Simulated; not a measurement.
# Rh(100) + 3 layers Ir(100) / 4.0 Å vacuum / Rh(100) under bias

Aim: the current through Rh(100) + 3 layers Ir(100) / 4.0 Å vacuum / Rh(100) against voltage, with the density solved under bias.

Calculated with an electronic-structure code; plane-wave DFT, PBE, PAW files; density and current solved under bias between two reservoirs (Landauer), atoms on ideal sites; PAW set soft_1, in the first sound run; inputs show where later runs differ.

## 1. The starting structure

The cell holds 29 atoms: 26 Rh and 3 Ir. Cell: a = 2.689 Å, b = 2.689 Å, c = 69.479 Å, α = 90.0°, β = 90.0°, γ = 90.0°. It derives from Rh and Ir. Regions: left lead, 16 atoms (13 Rh and 3 Ir); right lead, 13 atoms (13 Rh). Vacuum lies along c.

## 2. The bias sweep

The density is solved on a 7×7 mesh with one point along the slab's normal, since vacuum closes the cell; the transmission takes a finer 16×16 mesh, because tunnelling weighs small parts of the zone. The current is taken at 300 K, and the energy step of 0.036 eV resolves that Fermi function; the density is filled with the wider smearing of 0.1 eV, which the coarser mesh needs. The outer part of each lead acts as a reservoir. Both signs of the bias are run because the two electrodes differ.

The input, input.yaml:

```yaml
crystal:
  lattice:
    - [2.6891977995, 0.0, 0.0]
    - [0.0, 2.6891977995, 0.0]
    - [0.0, 0.0, 69.4792784259]
  atoms:
    - { symbol: Rh, position: [0.0, 0.0, 0.1007494631] }
    - { symbol: Rh, position: [0.5, 0.5, 0.1281180548] }
    - { symbol: Rh, position: [0.0, 0.0, 0.1554866464] }
    - { symbol: Rh, position: [0.5, 0.5, 0.1828552381] }
    - { symbol: Rh, position: [0.0, 0.0, 0.2102238298] }
    - { symbol: Rh, position: [0.5, 0.5, 0.2375924214] }
    - { symbol: Rh, position: [0.0, 0.0, 0.2649610131] }
    - { symbol: Rh, position: [0.5, 0.5, 0.2923296047] }
    - { symbol: Rh, position: [0.0, 0.0, 0.3196981964] }
    - { symbol: Rh, position: [0.5, 0.5, 0.3470667881] }
    - { symbol: Rh, position: [0.0, 0.0, 0.3744353797] }
    - { symbol: Rh, position: [0.5, 0.5, 0.4018039714] }
    - { symbol: Rh, position: [0.0, 0.0, 0.429172563] }
    - { symbol: Ir, position: [0.5, 0.5, 0.4569367501] }
    - { symbol: Ir, position: [0.0, 0.0, 0.4850965327] }
    - { symbol: Ir, position: [0.5, 0.5, 0.5132563152] }
    - { symbol: Rh, position: [0.5, 0.5, 0.570827437] }
    - { symbol: Rh, position: [0.0, 0.0, 0.5981960286] }
    - { symbol: Rh, position: [0.5, 0.5, 0.6255646203] }
    - { symbol: Rh, position: [0.0, 0.0, 0.6529332119] }
    - { symbol: Rh, position: [0.5, 0.5, 0.6803018036] }
    - { symbol: Rh, position: [0.0, 0.0, 0.7076703953] }
    - { symbol: Rh, position: [0.5, 0.5, 0.7350389869] }
    - { symbol: Rh, position: [0.0, 0.0, 0.7624075786] }
    - { symbol: Rh, position: [0.5, 0.5, 0.7897761702] }
    - { symbol: Rh, position: [0.0, 0.0, 0.8171447619] }
    - { symbol: Rh, position: [0.5, 0.5, 0.8445133536] }
    - { symbol: Rh, position: [0.0, 0.0, 0.8718819452] }
    - { symbol: Rh, position: [0.5, 0.5, 0.8992505369] }
kpoints:
  mp_grid: { grid: [7, 7, 1] }
hamiltonian:
  xc: pbe
  pseudopotentials: { kind: paw, paw: { folder: soft_1 } }
scf:
  occupations: { method: fermi_dirac, width: 0.1 }
  max_iter: 80
output:
  current_voltage:
    leads: [[5, 7], [21, 23]]
    bias: [0.5, -0.5, 1.0, -1.0]
    kmesh: [16, 16]
    de: 0.036
    electrode_ends: [15, 16]
  write_potential: true
  write_density: true
  volumetric_format: npy
  elf: true
```

Command:

```sh
$ dft run input.yaml --threads 4 --pin off --max-ram 15360MiB --backend cpu --events-out ev --progress --plain --runs-dir out
```

Numbers of over 12 decimals in the logs are rounded to 6 here.

The program printed:

```text
Engine: dft, x86_64-unknown-linux-gnu
Pseudopotentials: kind: paw
Pseudopotential: Rh, paw, valence charge 17, recommended cutoff 420 eV (normal), soft_1/Rh.paw
Pseudopotential: Ir, paw, valence charge 17, recommended cutoff 420 eV (normal), soft_1/Ir.paw
Functional definition: PBE
  parameter kappa = 0.804
  parameter beta = 0.066725
  exchange = pbe_x(kappa = kappa, mu = beta*pi^2/3)
  correlation = pbe_c(beta = beta)
Crystal: 29 atoms, lattice volume = 502.459 Å³
Basis set: ecut = 420 eV, 9965 PW (Γ)
Bands: 296, of which v1, the nominal top of the filled ones, is band 247 counted from 1 (246 counted from 0)
Symmetry: 8 space group operations
Space group: P4mm (ITA 99), of the structure as read, at distance tolerance 7.9e-5 Å
k-points: 10 of 49
Non-local potential: Rh, projectors of the file, l = 0: 3, l = 1: 2, l = 2: 2, l = 3: 1
Non-local potential: Ir, projectors of the file, l = 0: 3, l = 1: 2, l = 2: 2, l = 3: 1
PAW form: soft (Blöchl's): semilocal exchange-correlation on the pseudo side does not see the compensation charge
PAW one-centre angular grid: Rh, 590 points (default); XC on 64 Gauss nodes
PAW one-centre angular grid: Ir, 590 points (default); XC on 64 Gauss nodes
Initial density: superposition of atomic densities (neutral atoms: chi_scale 0, normalization atom)
Initial wavefunctions: pseudopotential atomic-orbital guess
Functional: x = pbe(κ = 0.804, μ = 0.219515), c = pbe(β = 0.066725)
SCF iter   1: F=—  HF=-202296.890233 eV  |F-HF|=—  |Δ(HF+E_count)|=         —  Δρ=1.01e-1  dr2=3.81e2  ethr=3.10e-3  ⟨swp⟩=6.0  Hψ=10244  notcnv=0  defer=63
preconditioner: auto → LDOS  [metal: Δε(μ)=0.006 eV  Ē_g=6.189 eV  σ=0.100 eV  W_gap=0.01  n_scr=184 (ndim 8)  ℏωp=26.8 eV  f_vac=0.176  D(μ)=31.35/eV (n_scr^D=338)  β→1.0]
SCF iter   2: F=—  HF=-202304.993946 eV  |F-HF|=—  |Δ(HF+E_count)|=    8.10e0  Δρ=1.21e-1  dr2=6.75e1  ethr=3.10e-3  ⟨swp⟩=3.1  Hψ=7754  notcnv=0  defer=110
SCF iter   3: F=—  HF=-202284.333175 eV  |F-HF|=—  |Δ(HF+E_count)|=    2.07e1  Δρ=2.25e-2  dr2=3.66e0  ethr=3.10e-3  ⟨swp⟩=2.1  Hψ=6232  notcnv=0  defer=149
SCF iter   4: F=—  HF=-202283.594042 eV  |F-HF|=—  |Δ(HF+E_count)|=   7.39e-1  Δρ=2.94e-3  dr2=3.97e-1  ethr=7.43e-4  ⟨swp⟩=3.2  Hψ=5615  notcnv=0  defer=139
SCF iter   5: F=—  HF=-202283.583616 eV  |F-HF|=—  |Δ(HF+E_count)|=   1.04e-2  Δρ=1.08e-3  dr2=8.48e-2  ethr=8.05e-5  ⟨swp⟩=2.1  Hψ=4150  notcnv=0  defer=139
SCF iter   6: F=—  HF=-202283.583907 eV  |F-HF|=—  |Δ(HF+E_count)|=   2.91e-4  Δρ=6.10e-4  dr2=8.30e-3  ethr=1.72e-5  ⟨swp⟩=1.9  Hψ=3652  notcnv=0  defer=139
SCF iter   7: F=—  HF=-202283.583365 eV  |F-HF|=—  |Δ(HF+E_count)|=   5.42e-4  Δρ=1.63e-4  dr2=9.64e-4  ethr=1.68e-6  ⟨swp⟩=1.8  Hψ=3749  notcnv=0  defer=139
SCF iter   8: F=—  HF=-202283.583355 eV  |F-HF|=—  |Δ(HF+E_count)|=   9.64e-6  Δρ=4.45e-5  dr2=2.47e-5  ethr=1.95e-7  ⟨swp⟩=2.1  Hψ=3965  notcnv=0  defer=139
SCF iter   9: F=—  HF=-202283.584025 eV  |F-HF|=—  |Δ(HF+E_count)|=   6.70e-4  Δρ=1.92e-5  dr2=6.17e-6  ethr=5.00e-9  ⟨swp⟩=2.5  Hψ=5198  notcnv=0  defer=139
SCF iter  10: F=—  HF=-202283.584025 eV  |F-HF|=—  |Δ(HF+E_count)|=   7.91e-8  Δρ=9.55e-6  dr2=1.79e-6  ethr=1.25e-9  ⟨swp⟩=2.4  Hψ=4211  notcnv=0  defer=139
SCF iter  11: F=-202283.584025 eV  HF=-202283.584025 eV  |F-HF|=1.85e-8  |Δ(HF+E_count)|=   3.14e-8  Δρ=2.03e-6  dr2=5.48e-8  ethr=2.03e-11  ⟨swp⟩=11.3  Hψ=11959  notcnv=0
SCF 1 converged in 11 iterations: F = -202283.584025 eV  dr2 = 5.48e-8
  greatest PAW one-centre occupation: 1.000 electrons in one spin orbital (limit 2), on the Rh atom at site 10 (counted from 0), in its partial waves of l = 0
bias +0 V, iteration  1: dr2 4.62e-2 eV, mean Fermi level 17.0682 eV
bias +0 V, iteration  2: dr2 5.37e-3 eV, mean Fermi level 17.0705 eV
bias +0 V, iteration  3: dr2 2.38e-4 eV, mean Fermi level 17.0686 eV
bias +0 V, iteration  4: dr2 1.11e-5 eV, mean Fermi level 17.0703 eV
bias +0 V, iteration  5: dr2 2.82e-6 eV, mean Fermi level 17.0712 eV
bias +0 V, iteration  6: dr2 3.62e-7 eV, mean Fermi level 17.0714 eV
bias +0 V, iteration  7: dr2 9.19e-8 eV, mean Fermi level 17.0715 eV
bias +0.5 V, iteration  1: dr2 1.53e3 eV, mean Fermi level 17.0457 eV
bias +0.5 V, iteration  2: dr2 7.90e1 eV, mean Fermi level 17.0713 eV
bias +0.5 V, iteration  3: dr2 1.44e1 eV, mean Fermi level 17.0585 eV
bias +0.5 V, iteration  4: dr2 8.12e-1 eV, mean Fermi level 17.0621 eV
bias +0.5 V, iteration  5: dr2 2.47e-2 eV, mean Fermi level 17.0624 eV
bias +0.5 V, iteration  6: dr2 5.62e-4 eV, mean Fermi level 17.0629 eV
bias +0.5 V, iteration  7: dr2 7.92e-4 eV, mean Fermi level 17.0621 eV
bias +0.5 V, iteration  8: dr2 1.56e-5 eV, mean Fermi level 17.0625 eV
bias +0.5 V, iteration  9: dr2 7.63e-6 eV, mean Fermi level 17.0625 eV
bias +0.5 V, iteration 10: dr2 3.95e-7 eV, mean Fermi level 17.0624 eV
bias +0.5 V, iteration 11: dr2 3.82e-8 eV, mean Fermi level 17.0624 eV
bias -0.5 V, iteration  1: dr2 5.39e0 eV, mean Fermi level 17.0931 eV
bias -0.5 V, iteration  2: dr2 8.06e-1 eV, mean Fermi level 17.0935 eV
bias -0.5 V, iteration  3: dr2 9.65e-3 eV, mean Fermi level 17.0930 eV
bias -0.5 V, iteration  4: dr2 4.30e-4 eV, mean Fermi level 17.0932 eV
bias -0.5 V, iteration  5: dr2 2.74e-4 eV, mean Fermi level 17.0925 eV
bias -0.5 V, iteration  6: dr2 4.60e-5 eV, mean Fermi level 17.0926 eV
bias -0.5 V, iteration  7: dr2 2.68e-6 eV, mean Fermi level 17.0927 eV
bias -0.5 V, iteration  8: dr2 2.84e-6 eV, mean Fermi level 17.0926 eV
bias -0.5 V, iteration  9: dr2 7.14e-8 eV, mean Fermi level 17.0926 eV
bias +1 V, iteration  1: dr2 2.53e1 eV, mean Fermi level 17.0505 eV
bias +1 V, iteration  2: dr2 2.50e0 eV, mean Fermi level 17.0582 eV
bias +1 V, iteration  3: dr2 2.02e-1 eV, mean Fermi level 17.0577 eV
bias +1 V, iteration  4: dr2 1.64e-2 eV, mean Fermi level 17.0582 eV
bias +1 V, iteration  5: dr2 2.57e-3 eV, mean Fermi level 17.0561 eV
bias +1 V, iteration  6: dr2 3.08e-4 eV, mean Fermi level 17.0561 eV
bias +1 V, iteration  7: dr2 1.01e-4 eV, mean Fermi level 17.0562 eV
bias +1 V, iteration  8: dr2 1.47e-5 eV, mean Fermi level 17.0562 eV
bias +1 V, iteration  9: dr2 1.21e-6 eV, mean Fermi level 17.0562 eV
bias +1 V, iteration 10: dr2 1.30e-7 eV, mean Fermi level 17.0562 eV
bias +1 V, iteration 11: dr2 3.67e-8 eV, mean Fermi level 17.0562 eV
bias -1 V, iteration  1: dr2 2.89e1 eV, mean Fermi level 17.1154 eV
bias -1 V, iteration  2: dr2 4.02e0 eV, mean Fermi level 17.1191 eV
bias -1 V, iteration  3: dr2 3.44e-1 eV, mean Fermi level 17.1191 eV
bias -1 V, iteration  4: dr2 2.02e-2 eV, mean Fermi level 17.1202 eV
bias -1 V, iteration  5: dr2 3.50e-3 eV, mean Fermi level 17.1183 eV
bias -1 V, iteration  6: dr2 1.69e-3 eV, mean Fermi level 17.1171 eV
bias -1 V, iteration  7: dr2 5.74e-4 eV, mean Fermi level 17.1178 eV
bias -1 V, iteration  8: dr2 8.31e-5 eV, mean Fermi level 17.1178 eV
bias -1 V, iteration  9: dr2 9.24e-6 eV, mean Fermi level 17.1179 eV
bias -1 V, iteration 10: dr2 1.13e-6 eV, mean Fermi level 17.1179 eV
bias -1 V, iteration 11: dr2 2.71e-7 eV, mean Fermi level 17.1179 eV
bias -1 V, iteration 12: dr2 3.40e-8 eV, mean Fermi level 17.1179 eV
transmission: 243 of 2430 steps passed
transmission: 486 of 2430 steps passed
[...]
transmission: 2430 of 2430 steps passed
WARN: The output density's exchange-correlation potential varies sharply where the density is thin. Do not read a vacuum level from v_tot or v_xc, or from such a field of the output density. On a cell that repeats whose density bears no net charge and no dipole along the vacuum's axis use v_es (v_loc + v_h of the components); under efield.dipole_correction with no amplitude use v_es + v_field, which holds any externa [...]
SCF converged after 11 iterations
Free energy (F): -202283.584025 eV
Harris-Foulkes:  -202283.584025 eV  (|F-HF|=1.85e-8)
Internal energy: -202282.409282 eV  (E = F + TS)
E sigma→0 (E₀):  -202282.996653 eV
Entropy (-TS):   -1.174743 eV (-40.508 meV/atom)
Fermi energy:    17.067067 eV
--- Per-component energies (eV) ---
  E_band       = -5205.171124
  E_kinetic    = 15585.379960
  E_local      = -957193.647774  (includes V_loc(G=0)·N_el)
  E_nonlocal   = 8326.927064
  E_hartree    = 471890.843798
  E_xc         = -5933.542479
  E_vxc        = -7348.705070  (∫ρ·V_xc dr)
  E_paw        = -121483.314197  (= ΣΔE_a)
  E_vpaw       = -8356.661456  (= ΣTr[D̂ρ^β])
  E_aug_tail   = 0.003222  (compensation charges beyond the density's cutoff)
  E_ewald      = 386524.941124
  E_smearing   = -1.174743  (= −TS)
  E_closure    = 0.000000  (closes the sum)
  Σ components = -202283.584025   (vs F -202283.584025, Δ=0.00e0)
--- Band table (eV; the first three rows and the last of 10) ---
  k-point 0: bands = [... 243 lower, 16.7444, 16.7444, 16.7587, 16.7587, 16.8237, 16.8428, 16.9205, 17.0090, ... 45 higher]
  k-point 1: bands = [... 243 lower, 16.3712, 16.4119, 16.4296, 16.4840, 16.5103, 16.5462, 16.6724, 16.6812, ... 45 higher]
  k-point 2: bands = [... 243 lower, 16.5675, 16.5929, 16.6189, 16.6351, 16.6402, 16.6964, 16.7189, 16.7453, ... 45 higher]
  k-point 9: bands = [... 243 lower, 17.7342, 17.7359, 17.7364, 17.7398, 17.7406, 17.7426, 17.7589, 17.7614, ... 45 higher]
--- Current–voltage curve ---
  leads      : [5, 7] from 7.00 to 29.82 and [21, 23] from 39.66 to 62.48 Å, reservoirs outside 21.52 and 47.96
  electrodes : end at 35.66 and 39.66 Å
  density    : 307 bands, filled at a thermal energy of 1.000e-1 eV; current at 300 K
  bias (V)   current (A)   every other point   every other energy   edges, levels   drop (V)   electrons moved   misfit (meV)   iterations
        +0      0.0000e0            0.0000e0             0.0000e0        0.0000e0     +0.000            0.00e0           20.9   7
      +0.5     1.5715e-5           1.6118e-5            1.5724e-5       1.1682e-7     +0.425           5.11e-3           24.5   11
      -0.5    -1.6054e-5          -1.5741e-5           -1.6075e-5       2.0313e-7     -0.413          -6.10e-3           38.2   9
        +1     2.5771e-5           2.4521e-5            2.5798e-5       2.0270e-7     +0.862           9.12e-3           37.4   11
        -1    -2.5203e-5          -2.5219e-5           -2.5181e-5       1.3370e-7     -0.840          -1.18e-2           58.1   12
  At 0 V the conductance is 3.9073e-5 S, 5.4029e14 S/m².
```

Elapsed: 41 min, on 4 threads of Intel Xeon Platinum 8259CL at 2.50GHz (Skylake/Cascade Lake), shared host; peak memory 4.1 GiB; 1.9 h of CPU time.

In the SCF lines HF is the Harris–Foulkes energy and dr2 the Hartree energy of the density residual, in eV; the loop may stop once dr2 is under the threshold and the program's other checks hold. Hψ counts applications of the Hamiltonian.

Numbers from this step:

| Item | Value |
| --- | --- |
| free energy | -202283.5840 eV |
| energy at zero smearing | -202282.9967 eV |
| Fermi energy | 17.07 eV |
| conductance at 0 V | 5.40e14 S/m² |
| conductance at 0 V per cell | 0.5043 G₀ |
| current at 0.5 V | 1.57e-5 A |
| voltage drop at 0.5 V | 0.4249 V |
| current at -0.5 V | -1.61e-5 A |
| voltage drop at -0.5 V | -0.4131 V |
| current at 1 V | 2.58e-5 A |
| voltage drop at 1 V | 0.8622 V |
| current at -1 V | -2.52e-5 A |
| voltage drop at -1 V | -0.8403 V |
| cell area | 7.232 Å² |
| I/V at the lowest positive bias, per cell | 0.4056 G₀ |

Cell area 7.232 Å². The current through one cell, I by bias:

| bias (V) | current through one cell, I (μA) |
| --- | --- |
| -1.000 | -25.2 |
| -0.500 | -16.1 |
| 0.000 | 0 |
| 0.500 | 15.7 |
| 1.000 | 25.8 |

Curves for up to five of the biases; the window between the two Fermi levels is ±V/2. The transmission per spin, zone mean by energy, zero at the mean Fermi level; read off at these points:

| energy (eV) | 0 V | 0.5 V | -0.5 V | 1 V | -1 V |
| --- | --- | --- | --- | --- | --- |
| -0.792 | - | - | - | 0.350 | 0.275 |
| -0.720 | - | - | - | 0.361 | 0.302 |
| -0.648 | - | - | - | 0.339 | 0.284 |
| -0.540 | - | 0.336 | 0.326 | 0.363 | 0.290 |
| -0.468 | - | 0.320 | 0.275 | 0.361 | 0.320 |
| -0.396 | - | 0.370 | 0.320 | 0.373 | 0.303 |
| -0.324 | - | 0.423 | 0.339 | 0.351 | 0.354 |
| -0.252 | 0.494 | 0.421 | 0.440 | 0.371 | 0.340 |
| -0.216 | 0.507 | 0.403 | 0.387 | 0.396 | 0.349 |
| -0.144 | 0.509 | 0.426 | 0.413 | 0.355 | 0.315 |
| -0.072 | 0.478 | 0.426 | 0.406 | 0.367 | 0.323 |
| -0.036 | 0.521 | 0.402 | 0.404 | 0.367 | 0.339 |
| 0.000 | 0.503 | 0.422 | 0.435 | 0.339 | 0.344 |
| 0.072 | 0.515 | 0.413 | 0.441 | 0.322 | 0.358 |
| 0.144 | 0.495 | 0.380 | 0.403 | 0.325 | 0.313 |
| 0.252 | 0.494 | 0.377 | 0.387 | 0.300 | 0.321 |
| 0.324 | - | 0.362 | 0.421 | 0.272 | 0.318 |
| 0.396 | - | 0.312 | 0.335 | 0.271 | 0.307 |
| 0.468 | - | 0.331 | 0.323 | 0.295 | 0.280 |
| 0.540 | - | 0.306 | 0.302 | 0.308 | 0.275 |
| 0.648 | - | - | - | 0.316 | 0.280 |
| 0.720 | - | - | - | 0.318 | 0.298 |
| 0.792 | - | - | - | 0.299 | 0.274 |

Table of open channels of the leads at 0 V, zone mean by energy, zero at the Fermi level:

| energy (eV) | channels left | channels right |
| --- | --- | --- |
| -0.288 | 1.91 | 1.89 |
| -0.252 | 1.94 | 1.89 |
| -0.216 | 1.89 | 1.98 |
| -0.180 | 2.08 | 2.05 |
| -0.144 | 2.11 | 2.11 |
| -0.108 | 2.22 | 2.23 |
| -0.072 | 2.23 | 2.30 |
| -0.036 | 2.28 | 2.30 |
| 0.000 | 2.33 | 2.33 |
| 0.036 | 2.27 | 2.27 |
| 0.072 | 2.25 | 2.23 |
| 0.108 | 2.28 | 2.28 |
| 0.144 | 2.28 | 2.28 |
| 0.180 | 2.17 | 2.20 |
| 0.216 | 2.33 | 2.36 |
| 0.252 | 2.42 | 2.42 |
| 0.288 | 2.42 | 2.42 |

The Hartree potential energy less that at 0 V, planar mean by z:

| z (Å) | 0.5 V (eV) | -0.5 V (eV) | 1 V (eV) | -1 V (eV) |
| --- | --- | --- | --- | --- |
| 2.5 | 0.107 | -0.0934 | 0.219 | -0.181 |
| 5.0 | 0.218 | -0.202 | 0.439 | -0.401 |
| 7.5 | 0.241 | -0.229 | 0.485 | -0.454 |
| 10.0 | 0.239 | -0.227 | 0.482 | -0.450 |
| 12.5 | 0.235 | -0.222 | 0.475 | -0.443 |
| 15.0 | 0.226 | -0.213 | 0.459 | -0.429 |
| 17.5 | 0.210 | -0.198 | 0.430 | -0.405 |
| 20.0 | 0.210 | -0.201 | 0.427 | -0.408 |
| 22.5 | 0.206 | -0.195 | 0.421 | -0.398 |
| 25.0 | 0.190 | -0.184 | 0.392 | -0.375 |
| 27.5 | 0.186 | -0.186 | 0.384 | -0.368 |
| 30.0 | 0.170 | -0.186 | 0.347 | -0.372 |
| 32.5 | 0.130 | -0.169 | 0.273 | -0.343 |
| 35.0 | 0.119 | -0.171 | 0.215 | -0.356 |
| 37.5 | -0.0243 | -0.0404 | -0.110 | -0.113 |
| 40.0 | -0.219 | 0.197 | -0.447 | 0.385 |
| 42.5 | -0.207 | 0.190 | -0.423 | 0.386 |
| 45.0 | -0.221 | 0.211 | -0.448 | 0.422 |
| 47.5 | -0.226 | 0.223 | -0.455 | 0.454 |
| 50.0 | -0.221 | 0.228 | -0.449 | 0.468 |
| 52.5 | -0.233 | 0.246 | -0.473 | 0.501 |
| 55.0 | -0.247 | 0.259 | -0.496 | 0.525 |
| 57.5 | -0.251 | 0.264 | -0.502 | 0.535 |
| 60.0 | -0.257 | 0.269 | -0.513 | 0.543 |
| 62.5 | -0.259 | 0.271 | -0.517 | 0.546 |
| 65.0 | -0.213 | 0.227 | -0.423 | 0.460 |
| 67.5 | -0.100 | 0.113 | -0.196 | 0.233 |

ELF in the ca plane at fractional y = 0.500, with atoms of Rh and Ir within 0.2 Å of it. It is the smooth field of the valence electrons, not physical close to the nuclei.

Values, 5 rows by 16 columns, each cell a mean:
```
0.25 0.29 0.25 0.26 0.25 0.28 0.26 0.26 0.30 0.31 0.31 0.30 0.30 0.35 0.18 0.11
0.31 0.62 0.28 0.21 0.38 0.59 0.24 0.23 0.44 0.49 0.25 0.24 0.47 0.50 0.20 0.12
0.37 0.72 0.33 0.19 0.46 0.70 0.25 0.22 0.50 0.52 0.23 0.21 0.50 0.53 0.22 0.13
0.27 0.50 0.26 0.23 0.32 0.48 0.24 0.25 0.38 0.43 0.27 0.26 0.41 0.44 0.19 0.11
0.26 0.25 0.27 0.27 0.26 0.25 0.27 0.26 0.31 0.30 0.32 0.31 0.28 0.36 0.19 0.11
```
Columns run along c (16.0 Å, from fractional 0.33 to 0.56 of the cell), rows up along a (2.7 Å). Atoms in or near the plane, at fractional coordinates: Rh at (0.35, 0.50), Rh at (0.40, 0.50), Ir at (0.46, 0.50), Ir at (0.51, 0.50).

Valence density in the ca plane at fractional y = 0.500, with atoms of Rh and Ir within 0.2 Å of it. It is the smooth field of the valence electrons, not physical close to the nuclei.

Ten even steps from '0' (0 e/Å³) to '9' (13 e/Å³), each cell a mean:
```
00000000000000000000000000000000000000000000
00011000000001210000000011000000001210000000
00255200000014641000000244200000003542000000
00499400000027972000000466410000014663000000
00377300000015851000000356300000014652000000
00133100000002320000000133100000001321000000
00000000000000000000000000000000000000000000
00000000000000000000000000000000000000000000
```
Columns run along c (16.0 Å, from fractional 0.33 to 0.56 of the cell), rows up along a (2.7 Å). Atoms in or near the plane, at fractional coordinates: Rh at (0.35, 0.50), Rh at (0.40, 0.50), Ir at (0.46, 0.50), Ir at (0.51, 0.50).

Electrostatic potential energy in the ca plane at fractional y = 0.500, with atoms of Rh and Ir within 0.2 Å of it. With pseudopotentials it is smooth inside the atoms' cores, unlike the true potential.

Ten even steps from '0' (-59 eV) to '9' (22 eV), each cell a mean:
```
99988999999998889999999888899999998889999999
98744789999985458999998644689999986447999999
97311379999852026999997311379999962114899999
96200279999840004899996200169999951002799999
97200279999841015899997200269999962003799999
98533589999974247999998522589999974235899999
99877899999987779999999877899999998678999999
99999999999999999999999988999999999899999999
```
Columns run along c (16.0 Å, from fractional 0.33 to 0.56 of the cell; values clipped at the 3rd and 97th percentile), rows up along a (2.7 Å). Atoms in or near the plane, at fractional coordinates: Rh at (0.35, 0.50), Rh at (0.40, 0.50), Ir at (0.46, 0.50), Ir at (0.51, 0.50).

The biased cycles converged, and the potential of a lead differs from one period to the next by at most 58 meV, more than the few hundredths of an eV wanted.

By hand: at 1 V the transmission averages 0.332 per spin between −V/2 and V/2, so I ≈ G0 T V = 7.748×10⁻⁵ S × 0.332 × 1 V = 2.6e-5 A, against 2.6e-5 A from the program's sum.

## 3. Differences of the sweep

This step: plane-wave DFT, PBE, PAW files; density and current solved under bias between two reservoirs (Landauer), differences of the sweep; PAW set soft_1.

Table of dI/dV by differences by bias:

| bias (V) | dI/dV by differences (G0 a cell) |
| --- | --- |
| -0.750 | 0.236 |
| -0.250 | 0.414 |
| 0.250 | 0.406 |
| 0.750 | 0.260 |

Rectification, by row:

| \|V\| (V) | I(+V) / \|I(-V)\| |
| --- | --- |
| 0.5 | 0.9789 |
| 1 | 1.023 |

[end of part 1 of 2]

[Logs are printed without paths, hosts, clocks, repeated set-up lines and the standing remarks that a program may print on its own settings, such as how far it seeks lower states.]

[Hosts, paths, dates, database ids (printed as entryN), source tags and the programs' standing remarks are cut or masked in the printed files.]
